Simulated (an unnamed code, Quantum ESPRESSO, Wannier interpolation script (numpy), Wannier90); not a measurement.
**honeycomb sheet of Sb: spin Hall conductivity from Wannier functions**

Aim: the intrinsic spin Hall conductivity of honeycomb sheet of Sb and its change with filling.

Program: the unnamed code. Level of theory: PBE, plane waves, spinors with spin–orbit coupling; Wannier interpolation. Results are calculated unless marked as measured.

This is a report of a sequence of runs, with most program output left out.

### 1. The starting structure

The cell holds 2 atoms: 2 Sb. Cell: a = 4.054 Å, b = 4.054 Å, c = 14.500 Å, α = 90.0°, β = 90.0°, γ = 120.0°. own sheet built from covalent radii, 13 A of vacuum; start for a relaxation. Vacuum lies along c.

 

### 2. Coarse relaxation

The built sheet is only a guess, so atoms and in-plane cell are relaxed first, cheaply: no spin–orbit coupling and a coarse mesh. The height of the cell is held.

Input file input.yaml:

```yaml
crystal:
  lattice:
    - [4.054035, 0.0, 0.0]
    - [-2.027018, 3.510897, 0.0]
    - [0.0, 0.0, 14.5]
  atoms:
    - { symbol: Sb, position: [0.33333333, 0.66666667, 0.55172414] }
    - { symbol: Sb, position: [0.66666667, 0.33333333, 0.44827586] }
kpoints:
  mp_grid: { grid: [5, 5, 1] }
scf:
  occupations: { method: fermi_dirac, width: 0.05 }
  max_iter: 100
hamiltonian:
  xc: pbe
relax:
  adjacent_minimum: "off"
  f_tol: 0.05
  max_steps: 40
  cell: { fix: [c, alpha, beta] }
```

Command:

```console
> dft run input.yaml --threads 4 --pin off --max-ram 10240MiB --backend cpu --events-out ev --progress --plain --runs-dir out
```

It took 1.7 s on 4 threads of Arm Neoverse V2, shared host; peak memory 0.42 GiB.

Relaxation path:

| step | energy less that of the first step (eV) | largest force component (eV/Å) | pressure (GPa) | volume (Å³) |
| --- | --- | --- | --- | --- |
| 1 | 0.0000 | 1.5438 | 1.68 | 206.38 |
| 2 | 0.1347 | 1.9484 | -1.24 | 208.67 |
| 3 | -0.1302 | 0.2265 | -0.11 | 213.73 |
| 4 | -0.1334 | 0.0285 | 0.01 | 214.69 |
| 5* | -0.1339 | 0.0286 | 0.00 | 214.69 |

Relaxation steps marked * repeat the geometry before them on a plane-wave basis chosen anew for their cell, so energy and pressure can jump there. Relaxation step 2 was tried and not accepted.

The run keeps the 12 symmetry operations that it works with, so distortions that break them were not tested.

| cell as run | before | after | change |
| --- | --- | --- | --- |
| a (Å) | 4.054 | 4.135 | +2.0 % |
| b (Å) | 4.054 | 4.135 | +2.0 % |

The atoms that moved most (Å, along periodic axes as changes of fractional coordinates times the final cell, across vacuum about the mean position):

| atom | dx | dy | dz | length |
| --- | --- | --- | --- | --- |
| Sb1 | 0.000 | 0.000 | 0.065 | 0.065 |
| Sb2 | 0.000 | 0.000 | -0.065 | 0.065 |

Final coordinates:

```xyz
2
Lattice="4.1348 0.0000 0.0000 -2.0674 3.5808 0.0000 0.0000 0.0000 14.5000" Properties=species:S:1:pos:R:3
Sb    0.0000    2.3872    8.0649
Sb    2.0674    1.1936    6.4351
```

### 3. Relaxation

A finer mesh and a tighter force limit carry the relaxation on; a new start also renews the basis for the changed cell.

Input file input.yaml:

```yaml
crystal:
  lattice:
    - [4.1348022659, 2.944e-07, 0.0]
    - [-2.0674013879, 3.5808436547, 0.0]
    - [0.0, 0.0, 14.5]
  atoms:
    - { symbol: Sb, position: [0.3333333333, 0.6666666667, 0.5561996946] }
    - { symbol: Sb, position: [0.6666666667, 0.3333333333, 0.4438003054] }
kpoints:
  mp_grid: { grid: [7, 7, 1] }
scf:
  occupations: { method: fermi_dirac, width: 0.05 }
  max_iter: 100
hamiltonian:
  xc: pbe
relax:
  adjacent_minimum: "off"
  f_tol: 0.01
  max_steps: 60
  cell: { fix: [c, alpha, beta] }
```

The job ended after 1.9 s (4 threads; peak memory 0.45 GiB; 6.4 s of CPU time).

The steps of the relaxation:

| step | energy less that of the first step (eV) | largest force component (eV/Å) | pressure (GPa) | volume (Å³) |
| --- | --- | --- | --- | --- |
| 1 | 0.0000 | 0.0123 | -0.04 | 214.69 |
| 2 | -0.0001 | 0.0121 | 0.00 | 214.09 |
| 3 | -0.0002 | 0.0169 | 0.00 | 213.71 |
| 4 | -0.0002 | 0.0000 | 0.00 | 213.91 |
| 5* | -0.0001 | 0.0000 | 0.00 | 213.91 |

Relaxation steps marked * repeat the geometry before them on a plane-wave basis chosen anew for their cell, so energy and pressure can jump there. Relaxation step 3 was tried and not accepted.

The run keeps the 12 symmetry operations that it works with, so distortions that break them were not tested.

| cell as run | before | after | change |
| --- | --- | --- | --- |
| a (Å) | 4.135 | 4.127 | -0.2 % |
| b (Å) | 4.135 | 4.127 | -0.2 % |

Final coordinates:

```cif
data_structure
_symmetry_space_group_name_H-M 'P 1'
_symmetry_Int_Tables_number 1
_cell_length_a 4.1273
_cell_length_b 4.1273
_cell_length_c 14.5000
_cell_angle_alpha 90.000
_cell_angle_beta 90.000
_cell_angle_gamma 120.000
_cell_volume 213.91
loop_
_atom_site_label
_atom_site_type_symbol
_atom_site_fract_x
_atom_site_fract_y
_atom_site_fract_z
_atom_site_occupancy
Sb1 Sb 0.33333 0.66667 0.55624 1
Sb2 Sb 0.66667 0.33333 0.44376 1
```

### 4. Self-consistent run

A spin Hall current needs spin–orbit coupling here, so the states are spinors from the start. The run fixes the density and the energy scale for the windows of the Wannier step. A path through the zone is solved too, as a test for the model.

Input file input.yaml:

```yaml
crystal:
  lattice:
    - [4.1273064121, 2.939e-07, 0.0]
    - [-2.0636534606, 3.5743520552, 0.0]
    - [0.0, 0.0, 14.5]
  atoms:
    - { symbol: Sb, position: [0.3333333333, 0.6666666667, 0.5562429193] }
    - { symbol: Sb, position: [0.6666666667, 0.3333333333, 0.4437570807] }
kpoints:
  mp_grid: { grid: [6, 6, 1] }
  band_path:
    path:
      - [0.0, 0.0, 0.0]
      - [0.5, 0.0, 0.0]
      - [0.3333333333, 0.3333333333, 0.0]
      - [0.0, 0.0, 0.0]
    npoints: 15
scf:
  occupations: { method: fermi_dirac, width: 0.05 }
  n_extra_bands: 8
  max_iter: 120
hamiltonian:
  xc: pbe
magnetization:
  noncollinear: true
  spin_orbit: true
output:
  write_bands: true
  eigenvalues: true
checkpoint:
  write: ck
```

Elapsed: 10 s, on 4 threads; peak memory 0.86 GiB; 39 s of CPU time.

This step gave:

```
Fermi energy                      : -0.08814 eV
gap, the smaller of mesh and path : 1.034 eV
```

The run, held to time reversal, converged; its Fermi energy lies at -0.09 eV on this program's zero.

### 5. Topological invariants

The run restarts from the converged density, follows the filled states over planes of the zone, and reads parities where the symmetry of the state allows it.

input.yaml, the sections that differ from step 4:

```yaml
kpoints:
  mp_grid: { grid: [6, 6, 1] }
checkpoint:
  read: ck
output:
  topological_invariants: true
# crystal, scf, hamiltonian, magnetization: as in step 4
```

Elapsed: 9.1 s, on 4 threads; peak memory 0.91 GiB.

Planes of the zone:

| normal | place | result |
| --- | --- | --- |
| b3 | centre | ν = 0 |

Odd-parity filled bands at the time-reversal-invariant points:

| k | odd bands |
| --- | --- |
| (0.0, 0.0, 0.0) | 12 |
| (0.0, 0.5, 0.0) | 16 |
| (0.5, 0.0, 0.0) | 16 |
| (0.5, 0.5, 0.0) | 16 |

The Z₂ index is 0: no edge states are protected by time reversal.

### 6. Overlaps and projections

The dense sums are done on a tight-binding model made from this coarse mesh. The frozen window covers the Fermi energy, where the model has to be best; the outer window reaches high to give the trial orbitals states to project on.

Trial orbitals: Sb 5s and Sb 5p (16 spinor functions). The windows are counted from -0.05 eV, midway between the highest filled and the lowest empty state of the run before: outer to 10.0 eV above it, frozen to 1.9 eV.

Changes to input.yaml since step 5:

```diff
@@ -22,2 +22,6 @@
 output:
-  topological_invariants: true
+  wannier:
+    kmesh: [4, 4, 1]
+    projections: [{ species: Sb, l: s, shell: 5 }, { species: Sb, l: p, shell: 5 }]
+    seedname: w
+    disentanglement: { window: [-12.19, 9.95], frozen_window: [-12.19, 1.85] }
```

Run time: 15 s. Hardware: 4 threads; peak memory 0.87 GiB; 59 s of CPU time.

The run warns that some states missed the solver's threshold; the test on the path below shows whether that reached the model.

The run wrote the overlaps, projections and energies for the next step.

### 7. Berry-phase sums

The spin Berry curvature peaks sharply where spin–orbit coupling splits states near the Fermi energy, so the sum is repeated on finer meshes, and a temperature smooths the occupation step.

A script picks the subspace from the projections, lowers the spread by a short descent, and takes spin and orbital operators from the orthonormalised projections. Pairs of states closer than 0.02 eV are damped in the spin and orbital sums (the key broadening serves the optics alone). Meshes are rounded to multiples of the Wannier mesh, and the results are averaged over the point group, which imposes its zeros and equalities. The tops of the windows are set anew from the energies on the Wannier mesh. The cell holds 14.5 Å along the normal, vacuum included. Logs give S/cm of that cell; tables and results give the sheet's conductance, and components with a current or field along the normal have no meaning.

Input file berry.in:

```
seed = w
model = projections
fermi_energy = -0.05231
temperature = 100
threads = 4
meshes = 44 44 1  96 96 1  148 148 1
reduce_mesh = true
outer_window = -12.19 9.10
frozen_window = -12.19 2.11
subspace_iterations = 15
spread_steps = 150
start = atomic
broadening = 0.1
bands_file = bands.tsv
path = 0 0 0  0.5 0 0  0.33333333 0.33333333 0  0 0 0
check_window = 2.02
```

Command:

```console
> python berry.py berry.in
```

It took 1.6 s on 4 threads; peak memory 0.1 GiB; 3.9 s of CPU time.

The model misses the run's bands near the Fermi energy by more than 50 meV r.m.s. or 400 meV, so its sums are not taken as properties.

Read from the output:

```yaml
least_singular_value_of_the_projections: 0.5738
miss_along_the_path_near_the_fermi_energy_r_m_s: 0.07957 eV
miss_along_the_path_near_the_fermi_energy_largest: 0.3386 eV
```

### 8. Results

| Item | Value |
| --- | --- |
| Hall conductivities | none obtained |

What this shows: No Hall value is taken from this chain: the model missed its limits, as told above.

[Logs and program files are shortened in this print: banners, set-up blocks, solver, clock and traceback lines can be left out without a mark of their own.]

[Logs are printed without paths, hosts, clocks, repeated set-up lines and the standing remarks that a program may print on its own settings, such as how far it seeks lower states.]

[Hosts, paths, dates, database ids (printed as entryN), source tags and the programs' standing remarks are cut or masked in the printed files.]

[Where a cell is said to come from a database of computed structures, the database is the Materials Project.]

[Lattice constants of own cells that a recipe calls measured were typed without a cited source.]

[This study's Quantum ESPRESSO runs used version 7.5.]
